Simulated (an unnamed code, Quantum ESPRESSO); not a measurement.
# blue phosphorene, 3×3 cell, one P replaced by C: simulated STM images, part 3 of 5

Aim: filled- and empty-state images of blue phosphorene, 3×3 cell, one P replaced by C in the Tersoff-Hamann picture.

Quantum ESPRESSO 7.5; plane-wave DFT, PBE, GBRV ultrasoft pseudopotentials; geometry and cross-check by the unnamed code with PAW datasets.

So far. Step 2 (Geometry from the unnamed code): The relaxation lowers the energy by 134 meV an atom. Step 4 (Electrostatic potential): A straight line through the vacuum has a slope of 3 meV/Å; the tail of the density may enter that fit.

## (5) Non-self-consistent run on a denser mesh

An energy window needs more k-points and empty bands than the ground state, and tightly converged tails in the vacuum.

The input, nscf.in:

```
&control
  prefix = 'nscf'
  outdir = './out'
  pseudo_dir = './pseudo'
  calculation = 'nscf'
/
&system
  ibrav = 0
  nat = 18
  ntyp = 2
  ecutwfc = 40
  ecutrho = 200
  occupations = 'smearing'
  smearing = 'gaussian'
  degauss = 0.01
  nbnd = 61
  nspin = 2
  starting_magnetization(2) = 0.17
/
&electrons
  conv_thr = 1e-09
  mixing_beta = 0.4
  electron_maxstep = 120
  mixing_mode = 'local-TF'
  diago_full_acc = .true.
/
ATOMIC_SPECIES
  P   30.9738  p_pbe_v1.5.uspp.F.UPF
  C   12.0110  c_pbe_v1.2.uspp.F.UPF
CELL_PARAMETERS angstrom
  9.83999999997756 0.00000000000000 0.00000000000000
  -4.91999999998878 8.52168997321944 0.00000000000000
  0.00000000000000 0.00000000000000 16.24000000000000
ATOMIC_POSITIONS crystal
  P   0.216063408186 0.117269925147 0.463306424298
  P   0.216063408186 0.432126816372 0.463306424298
  P   0.223913404275 0.778623368804 0.466151384414
  P   0.554709964529 0.109419929058 0.466151384414
  P   0.558892899951 0.446113116642 0.464071295746
  P   0.554709964529 0.778623368804 0.466151384414
  P   0.901206516961 0.117269925147 0.463306424298
  P   0.887220216691 0.446113116642 0.464071295746
  P   0.887220216691 0.774440433382 0.464071295746
  C   0.111111111111 0.222222222222 0.489574052014
  P   0.107730240399 0.550004113924 0.540664042880
  P   0.107730240399 0.891059459809 0.540664042880
  P   0.442273873525 0.225603092934 0.540664042880
  P   0.442273873525 0.550004113924 0.540664042880
  P   0.444444444444 0.888888888889 0.543503980128
  P   0.783329219410 0.225603092934 0.540664042880
  P   0.777777777778 0.555555555556 0.542350397207
  P   0.783329219410 0.891059459809 0.540664042880
K_POINTS automatic
  5 5 1 0 0 0
```

Command:

```bash
> cp -r out/scf.save out/nscf.save
> cp out/scf.xml out/nscf.xml
> OMP_NUM_THREADS=1 mpirun -n 4 pw.x -nk 1 -in nscf.in > nscf.out
```

The program printed:

```text
[banner, memory and clock lines left out]
Program PWSCF v.7.5 starts
[citation notice left out]

[...]
Message from routine setup:
[...]
bravais-lattice index     =            0
     lattice parameter (alat)  =      18.5949  a.u.
     unit-cell volume          =    9189.7449 (a.u.)^3
     number of atoms/cell      =           18
     number of atomic types    =            2
     number of electrons       =        89.00
     number of Kohn-Sham states=           61
     kinetic-energy cutoff     =      40.0000  Ry
     charge density cutoff     =     200.0000  Ry
     Exchange-correlation= SLA  PW   PBE  PBE
                           (   1   4   3   4   0   0   0)

[...]
PseudoPot. # 1 for P  read from file:
     ./pseudo/p_pbe_v1.5.uspp.F.UPF
     Pseudo is Ultrasoft + core correction, Zval =  5.0
     Generated by new atomic code, or converted to UPF format
     Using radial grid of  903 points,  6 beta functions with:
                l(1) =   0
                l(2) =   0
                l(3) =   1
                l(4) =   1
                l(5) =   2
                l(6) =   2
     Q(r) pseudized with  8 coefficients,  rinner =    1.300   1.300   1.300
                                                       1.300   1.300

     PseudoPot. # 2 for C  read from file:
     ./pseudo/c_pbe_v1.2.uspp.F.UPF
     Pseudo is Ultrasoft + core correction, Zval =  4.0
     Generated by new atomic code, or converted to UPF format
     Using radial grid of  721 points,  4 beta functions with:
                l(1) =   0
                l(2) =   0
                l(3) =   1
                l(4) =   1
     Q(r) pseudized with  8 coefficients,  rinner =    1.100   1.100   1.100

     atomic species   valence    mass     pseudopotential
     P                 5.00    30.97380     P ( 1.00)
     C                 4.00    12.01100     C ( 1.00)

     Starting magnetic structure
     atomic species   magnetization
     P               0.000
     C               0.170

      6 Sym. Ops. (no inversion) found ( 4 have fractional translation)

[...]
number of k points=     5  Gaussian smearing, width (Ry)=  0.0100
[...]
Dense  grid:   438871 G-vectors     FFT dimensions: (  90,  90, 144)

     Smooth grid:   314151 G-vectors     FFT dimensions: (  75,  75, 125)

     Generating pointlists ...
     new r_m :   0.0771 (alat units)  1.4334 (a.u.) for type    1
     new r_m :   0.0771 (alat units)  1.4334 (a.u.) for type    2

     The potential is recalculated from file :
     ./out/nscf.save/charge-density

     negative rho (up, down):  6.377E-04 6.531E-04
     Starting wfcs are   72 randomized atomic wfcs

     Band Structure Calculation
     Davidson diagonalization with overlap
     c_bands:  2 eigenvalues not converged
     c_bands:  2 eigenvalues not converged
     c_bands:  3 eigenvalues not converged
     c_bands:  3 eigenvalues not converged
     c_bands:  2 eigenvalues not converged
     c_bands:  2 eigenvalues not converged
     c_bands:  2 eigenvalues not converged
     c_bands:  2 eigenvalues not converged
     c_bands:  3 eigenvalues not converged
     c_bands:  2 eigenvalues not converged

     ethr =  1.12E-12,  avg # of iterations =120.0

     End of band structure calculation

 ------ SPIN UP ------------

          k = 0.0000 0.0000 0.0000 ( 39331 PWs)   bands (ev):

   -17.4165 -16.3193 -15.5126 -15.5019 -15.5019 -15.3109 -15.3109 -13.1483
   -12.8288 -12.8288 -12.6492 -10.5913 -10.5913 -10.2130 -10.1141 -10.1017
   -10.1017  -9.1540  -8.5318  -8.5318  -7.2069  -7.1157  -7.1157  -6.8681
    -6.8524  -6.8524  -5.9930  -5.9930  -4.9792  -4.9667  -4.9667  -4.9381
    -4.9322  -4.7308  -4.6032  -4.6032  -3.5508  -3.4927  -3.4927  -3.4068
    -3.4008  -3.4008  -3.1615  -3.1615  -2.5329  -1.3255  -1.2611  -1.2611
    -1.0767  -1.0767  -0.8141  -0.5935  -0.5935   0.5646   0.7332   0.7332
     0.8414   1.0967   1.0967   1.2514   1.4160

          k = 0.0000 0.2309 0.0000 ( 39255 PWs)   bands (ev):

   -17.3642 -16.4449 -15.8961 -15.6817 -15.3119 -15.0101 -14.7970 -13.6231
   -13.3426 -12.3699 -12.2116 -11.3068 -10.8541 -10.7253  -9.8929  -9.8093
    -9.4949  -8.9995  -8.3358  -8.2995  -7.1749  -7.0968  -7.0701  -6.8317
    -6.7358  -6.4871  -6.2587  -6.1198  -5.3785  -5.3316  -5.2589  -5.2015
    -5.1375  -4.7733  -4.3759  -4.2505  -4.0566  -3.8023  -3.6294  -3.5366
    -3.4541  -3.3594  -3.1249  -3.1121  -2.3467  -1.2019  -0.9888  -0.9121
    -0.8750  -0.6784  -0.5615  -0.4058  -0.3010   0.4853   0.8018   0.8395
     0.9398   1.1242   1.1585   1.4849   1.7147

[...]
the Fermi energy is    -2.0215 ev
     (compare with:    -2.0419 eV, computed in scf)

[...]
```

Numbers from this step:

```
Fermi energy : -2.022 eV
```

Routines nest. By routine:

```tsv
routine	calls
PWSCF	1
electrons	1
c_bands	1
cegterg	60
h_psi	1270
vloc_psi	1270
fftw	121480
h_psi:calbec	1270
calbec	1270
add_vuspsi	1270
s_psi	1270
cdiaghg	1210
g_psi	1200
init_run	1
```

## (6) States from -1 to 0 eV

plot_num = 10 sums |ψ|² between emin and emax. In the Tersoff-Hamann picture the current is taken as proportional to this sum, best at low bias; filled states show at negative sample bias.

The input, ildos0.in:

```
&inputpp
  prefix = 'nscf'
  outdir = './out'
  filplot = 'ildos0.dat'
  plot_num = 10
  emin = -3.0215
  emax = -2.0215
/
```

Command:

```bash
> OMP_NUM_THREADS=1 mpirun -n 4 pp.x -in ildos0.in > ildos0.out
```

The program printed:

```text
[banner, memory and clock lines left out]
Program POST-PROC v.7.5 starts

          URL

     ./out/nscf.save/

     IMPORTANT: XC functional enforced from input :
     Exchange-correlation= PBE
                           (   1   4   3   4   0   0   0)
     Any further DFT definition will be discarded
     Please, verify this is what you really want

     negative rho (up, down):  6.377E-04 6.531E-04

     Calling punch_plot, plot_num =  10
     Writing data to file  ildos0.dat
     Message from routine chdens:
     namelist plot not found or invalid, exiting
```

This step gave:

* corrugation, -1 to 0 eV, current set at 3.5 Å: 1.402 Å
* decay constant κ of the states from -1 to 0 eV (the density falls as exp(−2κz)): 1.190 Å⁻¹

Window -1 to 0 eV. The planar mean of the window's density by height over the top atom:

```tsv
height over the top atom (Å)	planar mean of the window's density (e/Å³)
1.50	8.0e-4
1.70	5.2e-4
1.90	3.3e-4
2.10	2.1e-4
2.30	1.3e-4
2.50	8.5e-5
2.70	5.3e-5
2.90	3.3e-5
3.10	2.1e-5
3.30	1.3e-5
3.50	8.0e-6
3.70	4.9e-6
3.90	3.0e-6
4.10	1.9e-6
4.30	1.2e-6
4.50	7.1e-7
4.70	4.3e-7
4.90	2.7e-7
```

Density over a1 and a2. Window -1 to 0 eV about the Fermi level; constant height, 2.5 Å over the top atom.

Values in units of 1e-4 e/Å³, 12 rows by 16 columns, each cell a mean:
```
1.3 1.5 1.4 0.9 0.5 0.2 0.1 0.1 0.1 0.1 0.3 0.7 1.2 1.5 1.4 1.3
1.8 1.9 1.4 0.7 0.2 0.1 0.1 0.1 0.1 0.2 0.6 1.3 1.8 1.8 1.5 1.4
1.4 1.3 0.8 0.4 0.2 0.1 0.1 0.1 0.2 0.4 0.8 1.3 1.4 1.1 1.0 1.2
0.8 0.9 0.8 0.6 0.3 0.2 0.3 0.5 0.7 0.8 0.8 0.7 0.5 0.4 0.5 0.6
1.1 1.5 1.4 0.9 0.5 0.5 0.9 1.4 1.5 1.1 0.6 0.3 0.1 0.1 0.2 0.5
1.7 1.9 1.4 0.8 0.6 0.9 1.5 1.9 1.6 0.9 0.4 0.1 0.1 0.2 0.5 1.0
1.6 1.3 0.9 0.6 0.7 1.1 1.5 1.6 1.3 0.8 0.4 0.2 0.3 0.6 1.0 1.4
1.1 0.8 0.6 0.6 0.8 1.0 1.3 1.5 1.4 1.0 0.6 0.6 0.9 1.3 1.5 1.3
0.8 0.7 0.7 0.7 0.8 1.0 1.5 1.9 1.7 1.1 0.8 1.2 1.8 1.8 1.4 1.0
0.7 0.7 0.7 0.7 0.7 1.0 1.5 1.6 1.1 0.7 0.8 1.4 1.6 1.3 0.9 0.7
0.7 0.7 0.6 0.6 0.6 0.8 0.8 0.6 0.4 0.3 0.6 0.8 0.8 0.7 0.6 0.6
0.9 0.9 0.9 0.7 0.5 0.4 0.3 0.2 0.1 0.2 0.3 0.5 0.6 0.8 0.9 0.9
```
Columns: a1 from 0 to 0.978; rows upwards: a2 from 0 to 0.978.

Density over a1 and a2. Window -1 to 0 eV about the Fermi level; constant height, 3.5 Å over the top atom.

Ten even steps from '0' (0.02 × 1e-5 e/Å³) to '9' (1.43 × 1e-5 e/Å³), each cell a mean:
```
888887643211000000123456788888
999987542100000000123468999999
999876431100000001134579999999
998764321000000001235688998888
776543211000000112345677777777
555433221111111223445555555555
444444332222223344444433333334
455655443333445555543322222233
567776554445667776543211111234
789987655556889876432111112345
999987655677999976432111123467
999876656678999876432111235689
998765556788999876432223457899
887665566788999876543345678999
776655566788999976544457899998
665555566788999876545578999987
655555566788998765445689998876
555555566778887644345678877666
555555556666654332334566666555
666655555555432212233455555556
666666655443221111123344556666
777776654322100000123345667777
```
Columns: a1 from 0 to 0.978; rows upwards: a2 from 0 to 0.978.

Tip height over the top atom over a1 and a2. Window -1 to 0 eV about the Fermi level; constant current, set by the mean density at 3.5 Å.

Ten even steps from '_' (2.41 Å) to '@' (3.73 Å), each cell a mean:
```
@@@@@@@@@@@@%%##**++==--....____..::--==**##%%%%@@@@@@@@@@@@
@@@@@@@@@@%%%%##++==::..________..::==++**##%%@@@@@@@@@@@@@@
@@@@@@@@@@%%##**==::____________..::==**##%%@@@@@@@@@@@@@@@@
@@@@@@@@%%##**++::..____________..--++**%%%%@@@@@@@@@@@@@@@@
@@@@%%%%##**++==::............::==++**##%%%%@@@@@@@@%%@@@@@@
%%%%%%####**++++==----------==++****####%%%%%%%%%%%%##%%%%%%
############****++++====++****################**********####
##%%%%%%%%%%####********####%%%%%%%%%%####**++========++**##
%%%%@@@@@@%%%%##########%%%%@@@@@@%%%%##**++--::..::==++**##
@@@@@@@@@@@@%%%%##%%%%%%@@@@@@@@@@%%##**++--..____::==**##%%
@@@@@@@@@@@@%%%%%%%%%%@@@@@@@@@@@@%%##**++--....--++**##%%@@
@@@@@@@@@@%%%%%%%%%%@@@@@@@@@@@@@@%%##**++==--==++**%%%%@@@@
@@@@@@@@%%%%%%%%%%@@@@@@@@@@@@@@@@%%##**++++++**##%%@@@@@@@@
@@@@@@%%%%%%%%%%%%@@@@@@@@@@@@@@@@%%####****####%%@@@@@@@@@@
@@@@%%%%%%%%%%%%%%@@@@@@@@@@@@@@@@%%%%######%%%%@@@@@@@@@@@@
%%%%%%%%%%%%%%%%%%@@@@@@@@@@@@@@@@%%%%##%%%%@@@@@@@@@@@@@@@@
%%%%%%%%%%%%%%%%%%@@@@@@@@@@@@@@%%%%####%%%%@@@@@@@@@@@@@@%%
%%%%%%%%%%%%%%%%%%%%@@@@@@@@%%%%########%%%%@@@@@@@@@@%%%%%%
%%%%%%%%%%%%%%%%%%%%%%%%%%%%####******####%%%%%%%%%%%%%%%%%%
%%%%%%%%%%%%%%%%%%%%%%######**++====++**####%%%%%%%%%%%%%%%%
%%%%%%%%%%%%%%%%######**++==--::::--==++**######%%%%%%%%%%%%
@@@@@@@@@@%%%%%%##****==--::..__..::--==****##%%%%%%@@@@@@@@
```
Columns: a1 from 0 to 0.978; rows upwards: a2 from 0 to 0.978.

Density of the states in the window in the ca plane at fractional y = 0.222, with atoms of C and P within 0.2 Å of it.

Ten steps, logarithmic in the rise over the least value, from '0' (0.00 Å⁻³) to '9' (0.23 Å⁻³), each cell a mean:
```
00000000000000001222101110000000000000000000
00000000000000011233211000000000000000000000
00000000000000001222112210100000000000000000
00000000000000001111023312211000000000000000
00000000000000000000023333321000000000000000
00000000000000000000022334431000000000000000
00000000000000000000011134421000000000000000
00000000000000000000001123210000000000000000
00000000000000000000001111110000000000000000
00000000000000000000001111110000000000000000
00000000000000000000001123210000000000000000
00000000000000000000011134321000000000000000
00000000000000000000022234431000000000000000
00000000000000000000023333421000000000000000
00000000000000001111023312221000000000000000
00000000000000001222112210110000000000000000
00000000000000011233211100000000000000000000
00000000000000001222101110000000000000000000
00000000000000000112212332100000000000000000
00000000000000000135645653210000000000000000
00000000000000000147989864210000000000000000
00000000000000000247999974210000000000000000
00000000000000000136756653210000000000000000
00000000000000000012312332100000000000000000
```
Columns run along c (16.2 Å), rows up along a (9.8 Å). Atoms in or near the plane, at fractional coordinates: C at (0.49, 0.11), P at (0.54, 0.44), P at (0.54, 0.78).

Shared out to the nearest atoms, the density of the states in the window has 76 % on P; its largest share on one atom is 24 % (C10), and it takes 9 of the 18 atoms to pass 80 %.

## (7) Image for the window 0 to 1 eV

The input, ildos1.in:

```
&inputpp
  prefix = 'nscf'
  outdir = './out'
  filplot = 'ildos1.dat'
  plot_num = 10
  emin = -2.0215
  emax = -1.0215
/
```

Command:

```bash
> OMP_NUM_THREADS=1 mpirun -n 4 pp.x -in ildos1.in > ildos1.out
```

Read from the output:

| Item | Value |
| --- | --- |
| corrugation, 0 to 1 eV, current set at 2.5 Å | 0.8217 Å |
| corrugation, 0 to 1 eV, current set at 3.5 Å | 0.9080 Å |
| decay constant κ of the states from 0 to 1 eV (the density falls as exp(−2κz)) | 1.156 Å⁻¹ |

Window 0 to 1 eV. Table of planar mean of the window's density by height over the top atom:

```tsv
height over the top atom (Å)	planar mean of the window's density (e/Å³)
1.50	1.0e-3
1.70	6.6e-4
1.90	4.3e-4
2.10	2.8e-4
2.30	1.8e-4
2.50	1.2e-4
2.70	7.4e-5
2.90	4.7e-5
3.10	3.0e-5
3.30	1.9e-5
3.50	1.2e-5
3.70	7.3e-6
3.90	4.6e-6
4.10	2.9e-6
4.30	1.8e-6
4.50	1.1e-6
4.70	6.9e-7
4.90	4.2e-7
```

Density over a1 and a2. Window 0 to 1 eV about the Fermi level; constant height, 2.5 Å over the top atom.

Ten even steps from '0' (0.25 × 1e-4 e/Å³) to '9' (2.13 × 1e-4 e/Å³), each cell a mean:
```
666554333222222222222334456666
778765432222222222223456777777
899975422122222221224578998777
999865321112222111236799987677
898754221122221112357898765567
787654222222222234567876543456
677654322222223456777654222345
678765432223345678775432111245
789875432223468998753210001246
899865322234689997532100001356
998753222235789975421000012357
887542222346788764321111223567
765432223356777655433333445677
654322223456777776555555677776
443333333456788988766778888765
433333333456789998777899997654
333333333456789987667899875443
333333323345677665556777653322
333332222234554433344554332222
333322222233332222233333222223
443332222222221111222222222233
444433322222221112222222333444
```
Columns: a1 from 0 to 0.978; rows upwards: a2 from 0 to 0.978.

Tip height over the top atom over a1 and a2. Window 0 to 1 eV about the Fermi level; constant current, set by the mean density at 2.5 Å.

Ten even steps from '0' (1.95 Å) to '9' (2.74 Å), each cell a mean:
```
888776554444443444444556777888
899987654444444444445678899988
999987643334444433346789999999
999987532234443322467899998889
999876432234433224678999887788
898876433344433346788988765678
888876544444445678888876434567
889987654444567889887653223467
899987654445679999876421013467
999987543356899998763200013578
999875322357899987642100124678
998754223468999986543223345789
887643224578899877655555667889
876544345678899988777777888988
765554555678899999888889999987
655555555678999999888999999876
555555555678899998888999987765
555555444567888877778888775444
555554323456776655566776543234
555543212345554333445554321234
665543223444443222344443323455
776655444444433233444444455666
```
Columns: a1 from 0 to 0.978; rows upwards: a2 from 0 to 0.978.

Density over a1 and a2. Window 0 to 1 eV about the Fermi level; constant height, 3.5 Å over the top atom.

Ten even steps from '_' (0.27 × 1e-5 e/Å³) to '@' (1.79 × 1e-5 e/Å³), each cell a mean:
```
%%%%%%####**++==----::::::::..::::::::----==++++**##%%%%%%%%
@@@@@@%%##**++==--::::::....::..::::::--==++**##%%@@@@@@@@@@
@@@@@@@@##**==--::::..::::..::::..::::--++**##@@@@@@@@@@@@@@
@@@@@@%%##++==--::::..::..::..::::::--==**##%%@@@@@@@@%%%%@@
@@@@%%##**++--::::::::::::::::::::--==**##%%@@@@%%########%%
##%%####**++----::::::::::::::--==++**########****++++++**##
########**++==--------------====****######**++==------==++**
####%%####**++==--------==++**####%%####++==--::....::--==++
##%%@@%%##**++==========++**##%%@@%%##**==::..______..--==**
%%@@@@%%##**++======++**##%%@@@@@@%%**==::..________::--++##
@@@@@@%%##**++====++**##%%@@@@@@%%##++--::..____....--++##%%
@@@@%%##**++======++##%%@@@@@@@@##**==--::......::--++**%%@@
@@@@####++++====++**##%%@@@@@@%%##**++==------==++**##%%@@@@
%%##****++++++++****##%%@@@@@@@@%%##**++++++++**##%%@@@@@@@@
##****++++++++++****%%%%@@@@@@@@@@%%##########%%@@@@@@@@@@%%
****++++++++++++****##%%@@@@@@@@@@%%######%%@@@@@@@@@@%%####
++++++++++++++******##%%%%@@@@%%%%########%%%%@@@@%%%%##****
++++++++++++++++++****##########**********########****++++++
++++++++++++====++++++******++++========++++****++++++====++
++++++++++==================----------==================++++
********++++========--------::::::::::------========++++++**
########**++++====------::::::::::::::------====++++**######
```
Columns: a1 from 0 to 0.978; rows upwards: a2 from 0 to 0.978.

Tip height over the top atom over a1 and a2. Window 0 to 1 eV about the Fermi level; constant current, set by the mean density at 3.5 Å.

Values in Å, 12 rows by 16 columns, each cell a mean:
```
3.64 3.63 3.57 3.47 3.36 3.28 3.24 3.22 3.22 3.26 3.32 3.42 3.53 3.60 3.63 3.64
3.67 3.65 3.57 3.42 3.28 3.21 3.22 3.22 3.21 3.26 3.40 3.55 3.64 3.67 3.66 3.66
3.63 3.61 3.51 3.36 3.24 3.22 3.23 3.22 3.26 3.38 3.52 3.61 3.62 3.59 3.57 3.60
3.58 3.58 3.51 3.41 3.33 3.30 3.31 3.36 3.45 3.54 3.58 3.54 3.43 3.34 3.38 3.50
3.60 3.62 3.57 3.47 3.39 3.39 3.45 3.55 3.62 3.60 3.50 3.30 3.06 3.04 3.27 3.48
3.65 3.65 3.57 3.46 3.40 3.47 3.59 3.66 3.64 3.55 3.34 3.06 2.90 3.09 3.38 3.57
3.66 3.61 3.51 3.43 3.46 3.56 3.64 3.67 3.62 3.51 3.35 3.24 3.27 3.41 3.56 3.65
3.61 3.53 3.46 3.45 3.51 3.60 3.65 3.67 3.63 3.57 3.51 3.50 3.55 3.62 3.66 3.65
3.52 3.48 3.48 3.48 3.53 3.59 3.64 3.67 3.65 3.60 3.58 3.61 3.65 3.66 3.63 3.58
3.47 3.48 3.48 3.46 3.49 3.54 3.58 3.59 3.55 3.51 3.53 3.57 3.59 3.57 3.52 3.48
3.49 3.49 3.46 3.43 3.42 3.45 3.44 3.41 3.35 3.34 3.40 3.45 3.45 3.43 3.43 3.46
3.56 3.55 3.51 3.44 3.39 3.36 3.31 3.24 3.21 3.25 3.32 3.37 3.41 3.46 3.51 3.55
```
Columns: a1 from 0 to 0.978; rows upwards: a2 from 0 to 0.978.

[end of part 3 of 5]

[Logs are printed without paths, hosts, clocks, repeated set-up lines and the standing remarks that a program may print on its own settings, such as how far it seeks lower states.]

[Hosts, paths, dates, database ids (printed as entryN), source tags and the programs' standing remarks are cut or masked in the printed files.]

[Maps of the electrostatic potential energy from the unnamed code leave out the sawtooth potential of an applied field or a dipole correction, so their vacuum need not be flat; planar profiles and work functions include it.]
